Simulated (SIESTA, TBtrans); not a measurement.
# 1,4-benzenediamine between adatoms on two Au(111) faces, 3 x 3 cell: electron transport, part 2 of 3

Which level of theory is enough for the transmission of 1,4-benzenediamine between adatoms on two Au(111) faces, 3 x 3 cell? The current runs along the third cell vector; the first and last atoms are layers of the leads.

SIESTA 5.4.2 and TBtrans 5.4.2; PBE, numerical atomic orbitals (DZP), PseudoDojo norm-conserving files converted to PSML; other levels are named step by step (the session's first sound run).

So far. Step 2 (One principal layer of the lead): SIESTA lists orbital radii in bohr. The longest on the lead's atoms, 6.13 bohr, is 3.24 Å, so two such orbitals overlap up to 6.49 Å; the nearest atoms of layers two apart are 9.78 Å apart. The projectors of the pseudopotentials let the Hamiltonian reach a little farther than the overlap.

### Step 3. The junction at zero bias, case PBE, DZP

This step: PBE, numerical atomic orbitals (DZP), PseudoDojo norm-conserving files converted to PSML; periodic run of the junction (SIESTA 5.4.2).

The junction runs as a periodic cell, and its Hamiltonian is saved for the transmission.

File DEV.fdf:

```
SystemLabel DEV
NumberOfAtoms 90
NumberOfSpecies 4
%block ChemicalSpeciesLabel
  1 79 Au
  2 1 H
  3 7 N
  4 6 C
%endblock ChemicalSpeciesLabel
LatticeConstant 1.0 Ang
%block LatticeVectors
  8.845906 0.000000 0.000000
  4.422953 7.660779 0.000000
  0.000000 0.000000 29.980745
%endblock LatticeVectors
AtomicCoordinatesFormat Ang
%block AtomicCoordinatesAndAtomicSpecies
  0.000000 0.000000 1.203775 1
  1.474318 2.553593 1.203775 1
  2.948635 5.107186 1.203775 1
  2.948635 0.000000 1.203775 1
  4.422953 2.553593 1.203775 1
  5.897271 5.107186 1.203775 1
  5.897271 0.000000 1.203775 1
  7.371588 2.553593 1.203775 1
  8.845906 5.107186 1.203775 1
  1.474318 0.851198 3.611326 1
  2.948635 3.404791 3.611326 1
  4.422953 5.958384 3.611326 1
  4.422953 0.851198 3.611326 1
  5.897271 3.404791 3.611326 1
  7.371588 5.958384 3.611326 1
  7.371588 0.851198 3.611326 1
  8.845906 3.404791 3.611326 1
  10.320223 5.958384 3.611326 1
  2.948635 1.702395 6.018877 1
  4.422953 4.255988 6.018877 1
  5.897271 6.809581 6.018877 1
  5.897271 1.702395 6.018877 1
  7.371588 4.255988 6.018877 1
  8.845906 6.809581 6.018877 1
  8.845906 1.702395 6.018877 1
  10.320223 4.255988 6.018877 1
  11.794541 6.809581 6.018877 1
  4.422953 2.553593 8.185672 1
  4.422742 0.867931 9.670022 2
  5.882901 1.710974 9.670022 2
  4.906609 1.715896 9.947603 3
  4.704423 2.066084 11.287119 4
  6.501573 3.250936 11.436275 2
  2.779758 1.102086 11.436277 2
  5.590570 2.928947 11.932631 4
  3.514095 1.730063 11.932632 4
  5.331808 3.377124 13.233012 4
  3.255334 2.178239 13.233013 4
  6.066143 4.005102 13.729366 2
  2.344331 1.856252 13.729368 2
  4.141481 3.041103 13.878525 4
  3.939296 3.391290 15.218042 3
  4.423162 4.239255 15.495622 2
  2.963004 3.396211 15.495622 2
  4.422953 2.553593 16.979972 1
  1.474318 0.851198 19.146768 1
  2.948635 3.404791 19.146768 1
  4.422953 5.958384 19.146768 1
  4.422953 0.851198 19.146768 1
  5.897271 3.404791 19.146768 1
  7.371588 5.958384 19.146768 1
  7.371588 0.851198 19.146768 1
  8.845906 3.404791 19.146768 1
  10.320223 5.958384 19.146768 1
  2.948635 1.702395 21.554318 1
  4.422953 4.255988 21.554318 1
  5.897271 6.809581 21.554318 1
  5.897271 1.702395 21.554318 1
  7.371588 4.255988 21.554318 1
  8.845906 6.809581 21.554318 1
  8.845906 1.702395 21.554318 1
  10.320223 4.255988 21.554318 1
  11.794541 6.809581 21.554318 1
  0.000000 0.000000 23.961869 1
  1.474318 2.553593 23.961869 1
  2.948635 5.107186 23.961869 1
  2.948635 0.000000 23.961869 1
  4.422953 2.553593 23.961869 1
  5.897271 5.107186 23.961869 1
  5.897271 0.000000 23.961869 1
  7.371588 2.553593 23.961869 1
  8.845906 5.107186 23.961869 1
  1.474318 0.851198 26.369419 1
  2.948635 3.404791 26.369419 1
  4.422953 5.958384 26.369419 1
  4.422953 0.851198 26.369419 1
  5.897271 3.404791 26.369419 1
  7.371588 5.958384 26.369419 1
  7.371588 0.851198 26.369419 1
  8.845906 3.404791 26.369419 1
  10.320223 5.958384 26.369419 1
  2.948635 1.702395 28.776970 1
  4.422953 4.255988 28.776970 1
  5.897271 6.809581 28.776970 1
  5.897271 1.702395 28.776970 1
  7.371588 4.255988 28.776970 1
  8.845906 6.809581 28.776970 1
  8.845906 1.702395 28.776970 1
  10.320223 4.255988 28.776970 1
  11.794541 6.809581 28.776970 1
%endblock AtomicCoordinatesAndAtomicSpecies
XC.Functional GGA
XC.Authors PBE
PAO.BasisSize DZP
PAO.EnergyShift 0.01 Ry
PAO.SplitNorm 0.15
Mesh.Cutoff 300 Ry
ElectronicTemperature 300 K
Spin non-polarized
MaxSCFIterations 200
SCF.MustConverge true
SCF.DM.Tolerance 0.0001
SCF.H.Tolerance 0.001 eV
SCF.Mixer.Method Pulay
SCF.Mixer.Weight 0.05
SCF.Mixer.History 10
WriteMullikenPop 1
%block kgrid.MonkhorstPack
  4 0 0 0.0
  0 4 0 0.0
  0 0 2 0.0
%endblock kgrid.MonkhorstPack
%block TS.Elecs
  Left
  Right
%endblock TS.Elecs
%block TS.Elec.Left
  HS ELEC.TSHS
  chemical-potential Left
  semi-inf-direction -A3
  electrode-position 1
  bulk false
  Eta 0.0001 eV
  Out-of-core true
  tbt.Out-of-core false
%endblock TS.Elec.Left
%block TS.Elec.Right
  HS ELEC.TSHS
  chemical-potential Right
  semi-inf-direction +A3
  electrode-position end -1
  bulk false
  Eta 0.0001 eV
  Out-of-core true
  tbt.Out-of-core false
%endblock TS.Elec.Right
%block TS.ChemPots
  Left
  Right
%endblock TS.ChemPots
%block TS.ChemPot.Left
  mu V/2
  contour.eq
    begin
      C-Left
      T-Left
    end
%endblock TS.ChemPot.Left
%block TS.Contour.C-Left
  part circle
  from -130.0 eV + V/2 to -10 kT + V/2
  points 40
  method g-legendre
%endblock TS.Contour.C-Left
%block TS.Contour.T-Left
  part tail
  from prev to inf
  points 10
  method g-fermi
%endblock TS.Contour.T-Left
%block TS.ChemPot.Right
  mu -V/2
  contour.eq
    begin
      C-Right
      T-Right
    end
%endblock TS.ChemPot.Right
%block TS.Contour.C-Right
  part circle
  from -130.0 eV - V/2 to -10 kT - V/2
  points 40
  method g-legendre
%endblock TS.Contour.C-Right
%block TS.Contour.T-Right
  part tail
  from prev to inf
  points 10
  method g-fermi
%endblock TS.Contour.T-Right
TS.Elecs.Neglect.Principal true
TS.Contours.Eq.Pole 2.5 eV
%block TS.Contours.nEq
  neq
%endblock TS.Contours.nEq
%block TS.Contour.nEq.neq
  part line
  from -|V|/2 - 5 kT to |V|/2 + 5 kT
  delta 0.02 eV
  method mid-rule
%endblock TS.Contour.nEq.neq
SaveElectrostaticPotential true
DM.UseSaveDM true
SolutionMethod diagon
TS.HS.Save true
```

On the command line:

```console
OMP_NUM_THREADS=1 mpirun -n 4 siesta DEV.fdf > dzp.scf0.out
```

Log:

```text
[set-up: chosen lines alone; mixer, timer, moment and ruler lines and repeats of a warning are left out throughout]
                           *  WELCOME TO SIESTA  *
reinit: Reading from file DEV.fdf
reinit: System Label: DEV
Semicore shell(s) with  8 electrons included in the valence for Au
# WARNING: This information might be incomplete!
siesta: System type = bulk
initatomlists: Number of atoms, orbitals, and projectors:     90  1550  1954
redata: Spin configuration                          = none
redata: Mesh Cutoff                                 =   300.0000 Ry
redata: Max. number of SCF Iter                     =      200
Total number of electrons:  1448.000000
siesta: k-grid: Number of k-points = 23
Attempting to read DM from file... Failed...
InitMesh: MESH = 80 x 80 x 320 = 2048000
InitMesh: Mesh cutoff (required, used) =   300.000   301.395 Ry
[...]
iscf     Eharris(eV)        E_KS(eV)     FreeEng(eV)     dDmax    Ef(eV) dHmax(eV)
   scf:    1  -298210.252356  -299358.030862  -299358.092250  1.953944  0.280036 69.957400
   scf:    2  -297014.833944  -299046.486454  -299046.604972  0.763425 -0.640584 74.707815
   scf:    3  -299110.355378  -299692.745679  -299692.819485  0.619945 -0.550241 38.215741
   scf:    4  -299976.916777  -299897.177067  -299897.262683  0.376238 -1.479574 10.787471
   scf:    5  -299965.088538  -299932.751098  -299932.832829  0.136325 -1.667513  6.360508
   scf:    6  -300014.269457  -299983.057518  -299983.120048  0.298056 -2.195094  4.611822
   scf:    7  -299988.697748  -299986.936964  -299986.994193  0.066232 -2.255030  2.135733
   scf:    8  -299989.424214  -299988.441438  -299988.494415  0.054393 -2.271580  1.701922
   scf:    9  -299988.828804  -299988.735070  -299988.785777  0.028514 -2.178831  0.934100
   scf:   10  -299988.412679  -299988.716055  -299988.766700  0.040223 -2.052553  1.357010
   scf:   11  -299988.945416  -299988.875275  -299988.926152  0.024077 -2.123678  0.359074
   scf:   12  -299988.864755  -299988.877754  -299988.928762  0.009677 -2.096567  0.452615
   scf:   13  -299988.900192  -299988.895537  -299988.946668  0.008900 -2.115113  0.193458
   scf:   14  -299988.905025  -299988.902818  -299988.953912  0.004573 -2.113531  0.113974
   scf:   15  -299988.904356  -299988.904157  -299988.955426  0.001793 -2.110722  0.049994
   scf:   16  -299988.905436  -299988.905065  -299988.956397  0.003021 -2.115560  0.040178
   scf:   17  -299988.905734  -299988.905445  -299988.956802  0.000861 -2.114530  0.028472
   scf:   18  -299988.905630  -299988.905570  -299988.956940  0.000724 -2.113196  0.015355
   scf:   19  -299988.905734  -299988.905661  -299988.957076  0.000541 -2.114785  0.006543
   scf:   20  -299988.905671  -299988.905667  -299988.957088  0.000110 -2.114998  0.005444
   scf:   21  -299988.905684  -299988.905677  -299988.957109  0.000116 -2.115513  0.003868
   scf:   22  -299988.905693  -299988.905686  -299988.957122  0.000135 -2.116136  0.002242
   scf:   23  -299988.905690  -299988.905688  -299988.957126  0.000102 -2.116406  0.001874
   scf:   24  -299988.905681  -299988.905685  -299988.957128  0.000082 -2.116580  0.001742
   scf:   25  -299988.905674  -299988.905679  -299988.957129  0.000084 -2.116946  0.001673
   scf:   26  -299988.905680  -299988.905680  -299988.957130  0.000035 -2.117149  0.001204
   scf:   27  -299988.905683  -299988.905682  -299988.957130  0.000050 -2.117289  0.000512
SCF Convergence by DM+H criterion
max |DM_out - DM_in|         :     0.0000499255
max |H_out - H_in|      (eV) :     0.0005122414
SCF cycle converged after 27 iterations
[...]
siesta: E_KS(eV) =          -299988.9057
[...]
Max    2.847227    constrained
[...]
[... cut ...]
[...]
siesta: Final energy (eV):
siesta:  Band Struct. =  -47497.762686
siesta:       Kinetic =   86705.839382
siesta:       Hartree =  716539.835030
siesta:         Edftu =       0.000000
siesta:       Eso     =       0.000000
siesta:    Ext. field =       0.000000
siesta:         Exch. =  -49909.838036
siesta:         Corr. =   -3093.357041
siesta:     Bulk bias =       0.000000
siesta:   Exch.-corr. =  -53003.195077
siesta:  Ion-electron =-1529015.162030
siesta:       Ion-ion =  478783.777013
siesta:       Ekinion =       0.000000
siesta: D3 dispersion =       0.000000
siesta:         Total = -299988.905682
siesta:         Fermi =      -2.117289
[...]
WARNING: BASIS_ENTHALPY and BASIS_HARRIS_ENTHALPY files are deprecated. They will be removed in future releases.
[...]
dhscf: Vacuum level (max, mean) =    1.492208    0.764099 eV
[...]
Job completed
Job completed
```

Elapsed: 47 min, on 4 MPI ranks of Arm Neoverse V1, shared host; peak memory 1.7 GiB.

Numbers from this step:

```
free energy  : -299988.9571 eV
Fermi energy : -2.117 eV
orbitals     : 1550
```

This run is periodic; the leads' self-energies come in only at the next step. The largest force on an atom between the electrode layers is 3.6 eV/Å, so this geometry lies far from its minimum at this level.

### Step 4. Transmission at zero bias, case PBE, DZP

This step: PBE, numerical atomic orbitals (DZP), PseudoDojo norm-conserving files converted to PSML; Hamiltonian of the periodic cell between leads' self-energies (TBtrans 5.4.2).

With the Hamiltonian fixed, the transmission follows on an energy grid along the real axis; no further self-consistency is needed.

File TBT.fdf:

```
TS.Voltage 0 eV
TBT.HS DEV.TSHS
%block TBT.k
  4 0 0 0.0
  0 4 0 0.0
  0 0 1 0.0
%endblock TBT.k
%block TBT.Contour.line
  from -1.02 eV to 1.02 eV
  delta 0.04 eV
  method mid-rule
%endblock TBT.Contour.line
TBT.T.Bulk true
TBT.DOS.Gf true
TBT.T.Eig 3
TBT.Elecs.Eta 0.0001 eV
%include DEV.fdf
```

On the command line:

```console
OMP_NUM_THREADS=1 mpirun -n 4 tbtrans TBT.fdf > dzp.tbt0.out
```

Log:

```text
[set-up: chosen lines alone; mixer, timer, moment and ruler lines and repeats of a warning are left out throughout]
                           *  WELCOME TO TBtrans  *
reinit: Reading from file TBT.fdf
reinit: System Label: DEV
tbt: Number of transport k-points = 10
tbt: Electronic temperature (reference)             =  300.0000 K
tbt: No applied bias
tbt:           >> Electrodes <<
tbt: >> Left
tbt:   Chemical shift                               =    0.000000 eV
tbt:   Electronic temperature                       =  300.000000 K
tbt:   Electrode self-energy imaginary Eta          =  0.1000E-03 eV
tbt: >> Right
tbt:   Chemical shift                               =    0.000000 eV
tbt:   Electronic temperature                       =  300.000000 K
tbt:   Electrode self-energy imaginary Eta          =  0.1000E-03 eV
ts:              >> TBtrans contour <<
 Left principal cell is perfect!
 Right principal cell is perfect!
Region (36): [A]-device
  [ 28 -- 63 ]
  [ 1 -- 27 ]
  [ 28 -- 36 ]
  [ 64 -- 90 ]
  [ 46 -- 63 ]
Region (3): [TRI] device region
tbt: [memory] sum of electrode and sparse: 52.651 MB
tbt: Estimated file size of DEV.TBT.nc: 3.041 MB
[...]
Currents (ensure entire Fermi function window):
Left -> Right, V [V] / I [A]:  0.00000     V /  0.00000     A
Left -> Right, V [V] / P [W]:  0.00000     V /  0.00000     W
```

Run time: 32 min. Hardware: 4 MPI ranks; peak memory 0.64 GiB.

Numbers from this step:

| Item | Value |
| --- | --- |
| transmission at the Fermi level | 0.03896 |
| open channels of the lead | 7.685 |
| conductance | 0.03933 G₀ |
| thermopower | -7.314 μV/K |

One spin. Table of transmission by energy, zero at the Fermi level:

```csv
energy (eV),transmission
-1.000,0.0456
-0.920,0.0423
-0.800,0.0390
-0.720,0.0379
-0.600,0.0396
-0.520,0.0476
-0.440,0.0617
-0.400,0.0636
-0.320,0.0439
-0.240,0.0365
-0.160,0.0361
-0.040,0.0378
0.000,0.0390
0.040,0.0406
0.160,0.0508
0.240,0.114
0.320,0.0490
0.440,0.0229
0.520,0.0243
0.600,0.0264
0.720,0.0307
0.800,0.0347
0.920,0.0427
1.000,0.0503
```

At the mean Fermi level; k in fractions of b1, b2. Transmission by k:

```csv
k1,k2,weight,t
-0.25,-2.69e-17,0.125,0.05277
0,0,0.0625,1.47e-4
0.5,5.37e-17,0.0625,0.03633
-0.25,0.25,0.125,0.03416
0,0.25,0.125,0.05247
0.25,0.25,0.125,0.05246
0.5,0.25,0.125,0.03948
-0.25,0.5,0.125,0.03012
0,0.5,0.0625,0.02989
0.5,0.5,0.0625,0.03409
```

One spin. Table of open channels of the lead by energy, zero at the Fermi level:

energy (eV), open channels of the lead and a bar from the least value:
```
   -1.000       5.69 
   -0.960       5.68 
   -0.880       5.69 
   -0.840       5.69 
   -0.800       5.69 
   -0.720       5.69 
   -0.680       5.69 
   -0.640       5.69 
   -0.560       5.81 ##
   -0.520       5.81 ##
   -0.440       6.56 #############
   -0.400       6.56 #############
   -0.360       6.56 #############
   -0.280       7.68 ##############################
   -0.240       7.68 ##############################
   -0.200       7.68 ##############################
   -0.120       7.68 ##############################
   -0.080       7.68 ##############################
   -0.040       7.68 ##############################
    0.000       7.68 ##############################
    0.040       7.68 ##############################
    0.080       7.68 ##############################
    0.120       7.68 ##############################
    0.200       7.68 ##############################
    0.240       7.31 ########################
    0.280       7.31 ########################
    0.360       7.31 ########################
    0.400       7.31 ########################
    0.440       7.31 ########################
    0.520       7.31 ########################
    0.560       7.31 ########################
    0.640       7.31 ########################
    0.680       7.31 ########################
    0.720       7.31 ########################
    0.800       7.31 ########################
    0.840       7.31 ########################
    0.880       7.31 ########################
    0.960       7.31 ########################
    1.000       7.31 ########################
```

Eigenchannel transmission against energy, zero at the Fermi level:

```csv
energy (eV),channel 1,channel 2
-1.000,0.0456,2.1e-6
-0.920,0.0423,2.1e-6
-0.880,0.0409,2.1e-6
-0.800,0.0390,2.3e-6
-0.720,0.0379,2.5e-6
-0.640,0.0371,2.6e-6
-0.600,0.0396,2.8e-6
-0.520,0.0476,3.1e-6
-0.440,0.0617,3.5e-6
-0.360,0.0556,4.1e-6
-0.320,0.0439,4.4e-6
-0.240,0.0365,5.3e-6
-0.160,0.0361,6.4e-6
-0.120,0.0364,7.0e-6
-0.040,0.0378,8.3e-6
0.000,0.0390,9.0e-6
0.040,0.0406,9.8e-6
0.120,0.0459,1.2e-5
0.160,0.0508,1.3e-5
0.240,0.114,1.5e-5
0.320,0.0490,1.8e-5
0.360,0.0270,1.9e-5
0.440,0.0228,2.3e-5
0.520,0.0242,2.7e-5
0.600,0.0263,3.5e-5
0.640,0.0276,4.0e-5
0.720,0.0307,5.3e-5
0.800,0.0346,7.3e-5
0.880,0.0396,1.1e-4
0.920,0.0426,1.3e-4
1.000,0.0501,2.0e-4
```

The conductance is 0.0393 G0. At the Fermi level one eigenchannel carries it, with T = 0.039 (means over the transverse mesh). The thermopower is negative, since T(E) rises through the Fermi level. By hand: With G0 = 2e²/h = 77.48 µS, G = 0.0393 × 77.48 µS = 3.05 µS, a resistance of 328 kΩ a cell. Mott's formula S = −(π²k²T/3e) d ln T/dE has the factor 7.33 µV/K × eV at 300 K; T(−0.05 eV) = 0.03757 and T(+0.05 eV) = 0.04112 give a slope of 0.903 per eV and S ≈ -6.62 µV/K, against -7.31 from the full integral.

(Part 2 of 3 ends here.)

[Logs are printed without paths, hosts, clocks, repeated set-up lines and the standing remarks that a program may print on its own settings, such as how far it seeks lower states.]

[Hosts, paths, dates, database ids (printed as entryN), source tags and the programs' standing remarks are cut or masked in the printed files.]

[The hand estimate by Mott's formula is printed only where it lies within 25 % of the full integral.]
